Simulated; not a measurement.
# Photoemission of NH bridging a bond of graphene in every 18 sites, part 2 of 3

Aim: core-level components, unfolded bands and work function of NH bridging a bond of graphene in every 18 sites.

DFT, PBE, plane-wave PAW, default files, scalar-relativistic.

So far, work function, upper face (eV): step 2 (the plain sheet) 4.25; step 3 (relaxation) 4.32.

In doubt: the core-hole state may not be the lowest (step 5), which bears on core levels.

### 4. Bands, DOS and potential

The main run: bands along the zone's path, the projected DOS and the planar potential. The cell holds 9 small cells, so the bands are unfolded.

File input.yaml:

```yaml
crystal:
  lattice:
    - [7.401, 0.0, 0.0]
    - [-3.7005, 6.4094540134, 0.0]
    - [0.0, 0.0, 16.3694551925]
  atoms:
    - { symbol: H, position: [0.3325389562, 0.9490243854, 0.5515305678], spin: 0.3 }
    - { symbol: "N", position: [0.3325189151, 0.8210741239, 0.5271208387], spin: 0.3 }
    - { symbol: C, position: [0.8879759585, 0.438120351, 0.4237157303] }
    - { symbol: C, position: [0.1076690216, 0.8856305137, 0.430231945], spin: 0.3 }
    - { symbol: C, position: [0.5561712266, 0.4397720157, 0.4251922131] }
    - { symbol: C, position: [0.5573484259, 0.1104667634, 0.4302160268], spin: 0.3 }
    - { symbol: C, position: [0.4454059753, 0.5518042508, 0.4285924601], spin: 0.3 }
    - { symbol: C, position: [0.1070341893, 0.5443606105, 0.4303264982], spin: 0.3 }
    - { symbol: C, position: [0.2196124913, 0.4389111382, 0.4285936669] }
    - { symbol: C, position: [0.2197405131, 0.1041290271, 0.4282669381] }
    - { symbol: C, position: [0.1088455645, 0.2161139372, 0.4251951531] }
    - { symbol: C, position: [0.2132043446, 0.7679952549, 0.4491298885], spin: 0.3 }
    - { symbol: C, position: [0.7765397553, 0.5498523866, 0.424396654] }
    - { symbol: C, position: [0.7769701198, 0.2171882538, 0.4237721478], spin: 0.3 }
    - { symbol: C, position: [0.8880569059, 0.7727304201, 0.4237781601] }
    - { symbol: C, position: [0.557983607, 0.769834636, 0.4302987171], spin: 0.3 }
    - { symbol: C, position: [0.4518231389, 0.8872980966, 0.4491084032], spin: 0.3 }
    - { symbol: C, position: [0.4452727951, 0.2168943065, 0.4282684848], spin: 0.3 }
    - { symbol: C, position: [0.7770487462, 0.8826602249, 0.4237011769], spin: 0.3 }
    - { symbol: C, position: [0.8884802866, 0.1058276127, 0.4243890843] }
magnetization:
  spin_polarized: true
kpoints:
  mp_grid: { grid: [6, 6, 1] }
scf:
  occupations: { method: fermi_dirac, width: 0.03 }
  n_extra_bands: 16
hamiltonian:
  xc: pbe
  pseudopotentials: { kind: paw }
output:
  forces: true
  write_potential: true
  volumetric_format: []
  efg: { contact_densities: true }
  dos:
    projected:
      site_lists:
        centre: [16, 0, 1, 15, 5, 11]
        next_shell: [6, 7, 13, 17, 18, 3, 9, 8, 19]
        far: [4, 14, 10, 12, 2]
    de: 0.05
    e_range: [-30, 12]
    method: { smearing: { sigma: 0.15, scheme: gaussian } }
  eigenstates:
    kpoints:
      - [0.0, 0.0, 0.0]
      - [-0.0625, -0.0625, 0.0]
      - [-0.125, -0.125, 0.0]
      - [-0.1875, -0.1875, 0.0]
      - [-0.25, -0.25, 0.0]
      - [-0.3125, -0.3125, 0.0]
      # [... 29 more points ...]
      - [0.125, -0.25, 0.0]
      - [0.0625, -0.125, 0.0]
    e_range: [-10.0, 5.0]
    unfold: { supercell_matrix: [[3, 0, 0], [0, 3, 0], [0, 0, 1]] }
efield:
  axis: 3
  dipole_correction: true
```

Started as:

```
$ dft run input.yaml --threads 4 --pin off --max-ram 12288MiB --backend cpu --events-out ev --progress --plain --runs-dir out
```

Wall time 4.8 min (4 threads of Arm Neoverse V2, shared host); peak memory 2.6 GiB; 19 min of CPU time.

Numbers from this step:

```yaml
fermi_energy: -1.821 eV
zero_of_energy: valence-band maximum
share_of_occupied_states_in_no_projected_shell: 0.0065 of the occupied states in the window
```

A(k,E), total, spin up over k along the path and E. Zero: top of the filled bands on the mesh.

Ten even steps from '0' (0.00 eV⁻¹) to '9' (2.30 eV⁻¹), each cell a mean:
```
000001000155556300001000001000
001110000001220000001200000000
000100000000000000000121000000
001000000000000000000001100000
122000000000000000000010122001
120000000000000000000002111331
410000000000000000000000000145
231000000000000000000001113311
002100000000000000000000121000
000000000000000000000010100000
001210000001111000001122100000
000010000027994100011100011000
000012100352014410000100000000
000001102320001342022000000000
000011135300000224420110000000
000000253100000122442101000000
000000444100000143124332100000
000002223331112323000122320000
000012120123443101200000031000
000132300000000001100000002000
000321000000000000210000001100
003212000000000000030000000210
```
Columns: k along the path (Å⁻¹) from 0 to 4.02; rows upwards: E (eV) from -9.64 to 3.83.

A(k,E), total, spin dn over k along the path and E. Zero: top of the filled bands on the mesh.

Ten even steps from '0' (0.00 eV⁻¹) to '9' (2.30 eV⁻¹), each cell a mean:
```
000001000155556300001000001000
001110000001220000001200000000
000100000000000000000121000000
001000000000000000000001100000
122000000000000000000010122001
120000000000000000000002111331
410000000000000000000000000145
231000000000000000000001113311
002100000000000000000000121000
000000000000000000000010100000
001210000001111000001122100000
000010000027994100011100011000
000012100352014410000100000000
000001102320001342022000000000
000011135300000224420110000000
000000253100000122442101000000
000000444100000143124332100000
000002223331112323000122320000
000012120123443101200000031000
000132300000000001100000002000
000321000000000000210000001100
003212000000000000030000000210
```
Columns: k along the path (Å⁻¹) from 0 to 4.02; rows upwards: E (eV) from -9.64 to 3.83.

Peaks of A(k,E) at the labelled points: for each region the eleven nearest the zero at most, each over 6 % of that point's highest, less those above the energy where the solved bands run out; weight and spread sum the levels within three half widths or 0.3 eV, so near peaks share levels. Peaks of the spectral function:

```tsv
point	weight on	E (eV)	A (1/eV)	weight near the peak	rms spread of levels (eV)
K	total	-7.02	0.378	0.092	0
K	total	-6.1	0.814	0.259	0.088
K	total	-3.18	1.019	0.279	0.044
K	total	-2.76	0.892	0.232	0.081
K	total	-0.86	2.398	0.587	0
K	total	0.02	5.167	1.906	0.057
K	total	0.1	5.228	1.906	0.057
K	total	1.24	2.847	0.707	0
K	total	3.24	0.548	0.22	0.091
K	total	3.42	0.492	0.22	0.091
Γ	total	-7.56	5.266	1.317	0
Γ	total	-7.02	2.291	0.548	0
Γ	total	-5	0.499	0.111	0
Γ	total	-3.24	7.623	3.513	0.101
Γ	total	-3.04	8.191	3.647	0.123
Γ	total	-0.86	0.903	0.22	0
Γ	total	3.24	5.006	2.184	0.091
Γ	total	3.42	5.28	2.184	0.091
M	total	-6.66	3.895	1.585	0.091
M	total	-6.54	3.589	1.536	0.077
M	total	-5.86	1.082	0.298	0.043
M	total	-5.38	0.974	0.258	0.075
M	total	-4.74	0.664	0.154	0
M	total	-3.52	0.27	0.058	0
M	total	-2.44	3.725	1.079	0.093
M	total	-0.92	2.892	0.721	0
M	total	0.68	3.114	0.78	0
M	total	2.08	3.384	0.846	0
M	total	3.66	0.29	0.069	0
```

The DOS has structure finer than the step of the table below, so its rows give means over 1 eV, whole bins alone (the curve runs from -22.9 to 6.08 eV). Peaks (eV: height): total -7.2: 8.79, -6.5: 8.98, 5.4: 9.63, 6.0: 10.7; C 2p -7.2: 7.66, -6.5: 8.22, -4.9: 6.18, -3.0: 5.06; C 2s -21.0: 2.91, -18.9: 4.94, -17.5: 4.08, -15.1: 2.52; N 2p -6.1: 0.578, -3.6: 0.584, -2.3: 1.14, -1.1: 0.535; N 2s -21.0: 1.67, -14.9: 0.227, -13.6: 0.253.

The DOS by E, zero at the top of the filled bands on the mesh; means over each step; values in states/eV/cell:

```tsv
E (eV)	total	C 2p	C 2s	N 2p	N 2s	H 1s
-22	2.7e-5	0	1.2e-5	1.7e-6	6.5e-6	1.2e-6
-21	2.00	0.401	0.863	0.132	0.495	0.0865
-20	5.4e-5	1.1e-5	2.4e-5	3.4e-6	1.3e-5	2.3e-6
-19	2.17	0.357	1.73	0.00714	0.0388	0.00497
-18	2.59	0.746	1.75	0.00695	0.0394	0.00600
-17	3.14	1.12	1.88	0.0134	0.0648	0.0113
-16	2.55	1.06	1.41	0.00790	0.0329	0.00687
-15	3.61	1.57	1.85	0.0273	0.0896	0.0241
-14	2.67	1.22	1.26	0.0358	0.0842	0.0344
-13	2.94	1.72	1.00	0.0614	0.0798	0.0425
-12	3.82	2.32	1.16	0.130	0.0935	0.0733
-11	2.87	1.82	0.789	0.127	0.0410	0.0574
-10	3.56	2.61	0.680	0.155	0.0234	0.0528
-9	3.76	2.88	0.559	0.204	0.0164	0.0628
-8	4.64	3.79	0.513	0.234	0.0125	0.0540
-7	7.85	6.98	0.404	0.288	0.0247	0.0480
-6	7.84	7.09	0.239	0.381	0.0214	0.0285
-5	6.22	5.61	0.131	0.378	0.0200	0.0317
-4	5.29	4.78	0.0601	0.322	0.0620	0.0341
-3	4.91	4.08	0.0294	0.622	0.118	0.0236
-2	3.11	2.43	0.0160	0.557	0.0825	0.00483
-1	2.25	2.00	0.00760	0.231	0.00108	0.00202
0	0.356	0.341	0.00104	0.0108	4.0e-4	3.5e-4
1	2.17	1.94	0.0213	0.140	0.0165	0.00837
2	2.62	2.46	0.00736	0.0525	0.00388	0.00407
3	3.00	2.36	0.0182	0.0982	0.0298	0.0517
4	5.22	2.01	0.0197	0.150	0.0590	0.245
5	7.86	1.84	0.0437	0.141	0.0502	0.177
```

Sums over each group's atoms; a table of it gives point samples, which can step over narrow peaks. DOS of the group against E, zero at the top of the filled bands on the mesh; 7 of 9 lines; values in states/eV:

```tsv
E (eV)	next shell: C 2p	far: C 2p	centre: C 2p	centre: N 2p	next shell: C 2s	far: C 2s	centre: C 2s
-20	0	0	0	0	0	0	0
-18	0.263	0.151	0.114	0.00340	0.699	0.492	0.117
-16	0.574	0.346	0.238	0.00820	0.886	0.407	0.242
-14	0.403	0.216	0.176	0.0166	0.450	0.226	0.184
-12	1.17	0.599	0.611	0.157	0.574	0.340	0.336
-10	1.25	0.679	0.657	0.185	0.287	0.164	0.135
-8	1.83	1.17	0.717	0.243	0.237	0.136	0.114
-6	3.77	2.06	1.83	0.521	0.125	0.0743	0.0609
-4	2.70	1.41	0.873	0.246	0.0325	0.0147	0.0153
-2	1.05	0.655	0.446	0.465	0.00592	0.00208	0.00453
0	0.159	0.0409	0.0382	3.3e-4	1.4e-4	4.0e-5	8.6e-5
2	1.52	1.32	0.452	0.0582	0.00374	0.00142	0.00329
4	1.29	0.618	0.360	0.172	0.00669	0.00246	0.00907
```

Simulated valence spectra by photon energy, shown to 13 eV, since a deeper line would dwarf them at some energies; the 100 % can be that line's tail at the edge; this run's widths, added to any smearing of the DOS itself: Gaussian 0.45 eV, Lorentzian 0.2 eV. Table of intensity by binding energy, zero at the top of the filled bands on the mesh; values in % of the maximum within 13 eV:

```tsv
binding energy (eV)	21.2 eV	150 eV	1253.6 eV	1486.7 eV	8047.8 eV
-1	0.856	0.969	0.542	0.513	0.369
0	3.71	3.62	1.46	1.33	0.683
1	32.3	31.6	10.7	9.50	3.32
2	38.9	44.3	22.7	21.3	14.6
3	62.2	67.4	34.3	32.2	22.1
4	64.9	63.8	28.7	26.6	16.0
5	77.5	76.2	32.8	30.1	16.8
6	97.1	96.9	45.2	42.0	25.6
7	91.5	95.5	53.9	51.1	36.7
8	53.5	65.2	49.2	47.7	40.0
9	42.2	58.2	52.3	51.2	46.0
10	36.5	56.9	57.4	56.7	52.8
11	-	56.2	68.8	68.6	67.1
12	-	73.8	98.1	98.1	98.0
```

Maxima picked by a test of local sharpness, so broad peaks and shoulders can be missing; peaks within 0.45 eV of a curve's cut are left out. Valence peaks, by row, the first 40 of 57 rows:

```tsv
photon energy (eV)	binding energy (eV)	height (% of the maximum within 13 eV)	main shell	its share (%)
21.2	10.09	36.71	C 2p	87.91
21.2	9.293	44.21	C 2p	87.44
21.2	6.293	100	C 2p	93.28
21.2	2.743	63.34	C 2p	80.83
21.2	1.143	35.43	C 2p	86.5
150	20.99	88.57	C 2s	48.34
150	18.84	88.55	C 2s	89.64
150	17.49	88.76	C 2s	81.76
150	16.69	80.97	C 2s	78.69
150	14.94	92.14	C 2s	72.7
150	13.49	66.89	C 2s	61.84
150	12.14	74.8	C 2s	54.08
150	10.19	58.75	C 2p	48.48
150	9.343	62.01	C 2p	53.27
150	6.293	100	C 2p	79.04
150	2.593	73.19	C 2p	57.32
150	1.143	34.74	C 2p	74.74
1254	20.99	164.2	N 2s	49.51
1254	18.84	165.1	C 2s	94.72
1254	17.49	154.6	C 2s	91.87
1254	16.69	136.8	C 2s	91
1254	14.94	149.7	C 2s	87.15
1254	13.54	102.6	C 2s	78.35
1254	12.14	100	C 2s	78.58
1254	10.29	61.24	C 2s	78.9
1254	9.443	56.92	C 2s	75.46
1254	8.243	51.77	C 2s	70.48
1254	7.193	55.68	C 2s	53.92
1254	3.593	30.6	C 2p	42.8
1254	2.543	40.75	N 2s	46.35
1254	1.193	11.92	C 2p	62.88
1487	20.99	166.4	N 2s	49.99
1487	18.84	166.9	C 2s	94.83
1487	17.49	155.9	C 2s	92.13
1487	16.69	137.8	C 2s	91.33
1487	14.94	150.7	C 2s	87.55
1487	13.54	103.2	C 2s	78.79
1487	12.14	100	C 2s	79.44
1487	10.29	60.58	C 2s	80.64
1487	9.443	55.92	C 2s	77.67
```

From the Fermi level. Planar mean, electrostatic potential against z:

```tsv
z (Å)	planar mean, electrostatic potential (eV)
0.0	4.28
0.5	4.26
1.0	4.25
1.5	4.25
2.0	4.25
2.5	4.25
3.0	4.25
3.5	4.25
4.0	4.25
4.5	4.24
5.0	4.18
5.5	3.82
6.0	1.91
6.5	-9.46
7.0	-26.5
7.5	-11.3
8.0	0.708
8.5	2.03
9.0	2.62
9.5	4.01
10.0	4.27
10.5	4.31
11.0	4.32
11.5	4.32
12.0	4.32
12.5	4.32
13.0	4.32
13.5	4.32
14.0	4.32
14.5	4.32
15.0	4.32
15.5	4.31
16.0	4.29
```

The intensity has structure finer than the step of the table below, so its rows give means over 1 eV, whole bins alone (the curve runs from -22.9 to 1.38 eV). Peaks (eV: height): N K -6.0: 49.2, -5.2: 44.0, -2.4: 99.5, -1.1: 39.7; N K, E along x -6.0: 90.5, -5.2: 75.2, -3.0: 68.9, -1.1: 68.3; N K, E along y -3.6: 81.9, -2.4: 147; N K, E along z -21.0: 74.7, -9.4: 41.0, -2.3: 93.7; C K -15.0: 25.3, -6.5: 99.9, -1.1: 40.5.

Shapes are the site's partial DOS without matrix elements, which overweights lines from ligand s bands. Intensity against emission energy less the core level's binding energy, zero at the top of the filled bands on the mesh; means over each step; 7 of 8 lines; values in % of the unpolarised maximum:

```tsv
emission energy less the core level's binding energy (eV)	N K	N K, E along x	N K, E along y	N K, E along z	C K	C K, E along x	C K, E along y
-22	0.404	0.0619	0.120	1.03	0.186	0.248	0.197
-21	12.4	0.961	2.79	33.5	4.98	6.83	4.54
-20	0.495	0.0936	0.165	1.23	0.340	0.468	0.399
-19	0.823	0.570	0.695	1.20	4.81	7.03	6.54
-18	0.816	0.848	0.959	0.641	9.55	13.8	13.9
-17	1.40	1.82	1.86	0.509	14.3	21.1	20.1
-16	1.03	1.39	1.43	0.264	14.2	20.7	20.7
-15	2.85	3.80	3.88	0.873	20.0	28.9	28.7
-14	3.72	3.31	4.28	3.57	16.0	23.1	22.5
-13	6.77	5.09	7.46	7.75	22.6	29.6	35.7
-12	12.9	8.39	11.7	18.4	29.4	43.8	42.4
-11	13.1	7.46	10.9	21.0	24.6	36.4	36.1
-10	16.5	10.0	14.1	25.4	33.7	49.5	49.4
-9	20.5	12.1	18.3	31.1	37.9	54.1	55.3
-8	24.2	21.0	22.7	29.0	49.6	66.2	67.0
-7	29.6	33.5	26.9	28.6	88.2	89.9	92.6
-6	38.7	64.2	34.8	17.2	90.8	89.4	89.4
-5	37.8	62.1	37.7	13.7	72.3	60.7	60.8
-4	33.0	37.6	50.9	10.6	61.0	45.6	44.6
-3	63.2	57.0	96.9	35.8	52.8	19.6	21.4
-2	55.7	34.7	79.7	52.8	32.2	5.34	4.30
-1	23.0	38.4	19.0	11.7	25.1	2.44	1.42
0	1.74	2.72	1.61	0.872	3.23	0.380	0.344
```

Sums over each group's atoms; left-over states aren't shared out by site. Site centres, by row:

```tsv
group	element	shell	occupied states	centre of occupied part (eV)	centre up to the window's top (eV)
centre	C	2s	3.621	-14.87	-14.38
centre	C	2p	12.01	-8.117	-6.473
centre	H	1s	0.6898	-11.07	-3.761
centre	N	2s	1.441	-14.04	-11.98
centre	N	2p	3.928	-6.128	-4.749
next shell	C	2s	8.173	-14.57	-14.46
next shell	C	2p	27.5	-7.439	-5.505
far	C	2s	4.534	-14.57	-14.49
far	C	2p	15.25	-7.458	-5.558
```

Window up to 6.1 eV. Shell moments, by row:

```tsv
element	shell	occupied states an atom	centre of occupied part (eV)	rms width of occupied part (eV)	centre up to the window's top (eV)	rms width up to the window's top (eV)
C	2s	0.9071	-14.64	3.854	-14.45	4.272
C	2p	3.042	-7.593	4.313	-5.725	5.684
H	1s	0.6898	-11.07	5.088	-3.761	8.653
N	2s	1.441	-14.04	6.725	-11.98	8.562
N	2p	3.928	-6.128	4.415	-4.749	5.333
```

The spectra weight each projected shell by its atomic cross section (Dirac–Hartree–Slater) and angular factor, for unpolarised light with the analyser at 45° from the beam. Broadening, on top of any smearing of the DOS itself: a Gaussian of 0.45 eV and a Lorentzian of 0.2 eV plus 0 times the binding energy (full widths), Fermi edge at 300 K. Each atom is damped by exp[−depth/(λ cos θ)], θ = 0° from the normal, λ from the universal curve. Curves are cut 10 eV under the photon energy, above any shell that the free atom's threshold puts out of reach, or at the lower edge of the window: 10.7 eV at 21.2 eV, 22.9 eV at 150 eV, 22.9 eV at 1253.6 eV, 22.9 eV at 1486.7 eV and 22.9 eV at 8047.8 eV. Dipole terms alone, which is rough above 3 keV; no background, satellites or final-state effects.

Share of each shell in the spectrum's area (%), by photon energy:

```tsv
shell	21.2 eV	150 eV	1253.6 eV	1486.7 eV	8047.8 eV
C 2s	1.1	42.0	73.9	75.3	82.3
C 2p	89.6	44.3	11.6	10.1	2.2
N 2s	0.0	5.7	12.2	12.5	15.1
N 2p	8.8	7.8	2.3	2.1	0.5
```

States with weight above 0.08 nearest the zero at K of the zone, within the window kept, -9.9 to 3.9 eV (levels that the program groups as degenerate share a row):

```tsv
E (eV)	weight, total	spin
-2.76	0.11	down
-2.76	0.11	up
-0.86	0.29	down
-0.86	0.29	up
0.00	0.47	down
0.00	0.47	up
0.11	0.48	down
0.11	0.48	up
1.24	0.35	down
1.24	0.35	up
```

The largest force component on a free atom is 0.011 eV/Å, so the atoms are at rest for these settings too. The starting moments died away, so the state found is non-magnetic.

### 5. Core holes

XPS shifts tell sites apart. Each chosen atom gets a core hole in a self-consistent pass of its own.

File input.yaml:

```yaml
crystal:
  lattice:
    - [7.401, 0.0, 0.0]
    - [-3.7005, 6.4094540134, 0.0]
    - [0.0, 0.0, 16.3694551925]
  atoms:
    - { symbol: H, position: [0.3325389562, 0.9490243854, 0.5515305678], spin: 0.3 }
    - { symbol: N_h, position: [0.3325189151, 0.8210741239, 0.5271208387], spin: 0.3 }
    - { symbol: C_h, position: [0.8879759585, 0.438120351, 0.4237157303] }
    - { symbol: C, position: [0.1076690216, 0.8856305137, 0.430231945], spin: 0.3 }
    - { symbol: C, position: [0.5561712266, 0.4397720157, 0.4251922131] }
    - { symbol: C, position: [0.5573484259, 0.1104667634, 0.4302160268], spin: 0.3 }
    - { symbol: C, position: [0.4454059753, 0.5518042508, 0.4285924601], spin: 0.3 }
    - { symbol: C_h, position: [0.1070341893, 0.5443606105, 0.4303264982], spin: 0.3 }
    - { symbol: C, position: [0.2196124913, 0.4389111382, 0.4285936669] }
    - { symbol: C, position: [0.2197405131, 0.1041290271, 0.4282669381] }
    - { symbol: C, position: [0.1088455645, 0.2161139372, 0.4251951531] }
    - { symbol: C, position: [0.2132043446, 0.7679952549, 0.4491298885], spin: 0.3 }
    - { symbol: C, position: [0.7765397553, 0.5498523866, 0.424396654] }
    - { symbol: C, position: [0.7769701198, 0.2171882538, 0.4237721478], spin: 0.3 }
    - { symbol: C, position: [0.8880569059, 0.7727304201, 0.4237781601] }
    - { symbol: C_h, position: [0.557983607, 0.769834636, 0.4302987171], spin: 0.3 }
    - { symbol: C_h, position: [0.4518231389, 0.8872980966, 0.4491084032], spin: 0.3 }
    - { symbol: C, position: [0.4452727951, 0.2168943065, 0.4282684848], spin: 0.3 }
    - { symbol: C, position: [0.7770487462, 0.8826602249, 0.4237011769], spin: 0.3 }
    - { symbol: C, position: [0.8884802866, 0.1058276127, 0.4243890843] }
magnetization:
  spin_polarized: true
kpoints:
  mp_grid: { grid: [6, 6, 1] }
scf:
  occupations: { method: fermi_dirac, width: 0.03 }
  n_extra_bands: 16
hamiltonian:
  xc: pbe
  pseudopotentials: { kind: paw }
output:
  forces: true
  write_potential: true
  volumetric_format: []
  core_levels: { shells: { C_h: "1s", N_h: "1s" }, counted_from: conduction_bottom }
efield:
  axis: 3
  dipole_correction: true
```

The job ended after 9.3 min (4 threads; peak memory 2.2 GiB).

(Continued in part 3 of 3.)

[Logs are printed without paths, hosts, clocks, repeated set-up lines and the standing remarks that a program may print on its own settings, such as how far it seeks lower states.]

[Hosts, paths, dates, database ids (printed as entryN), source tags and the programs' standing remarks are cut or masked in the printed files.]

[Maps of the electrostatic potential energy from the program leave out the sawtooth potential of an applied field or a dipole correction, so their vacuum need not be flat; work functions include it.]
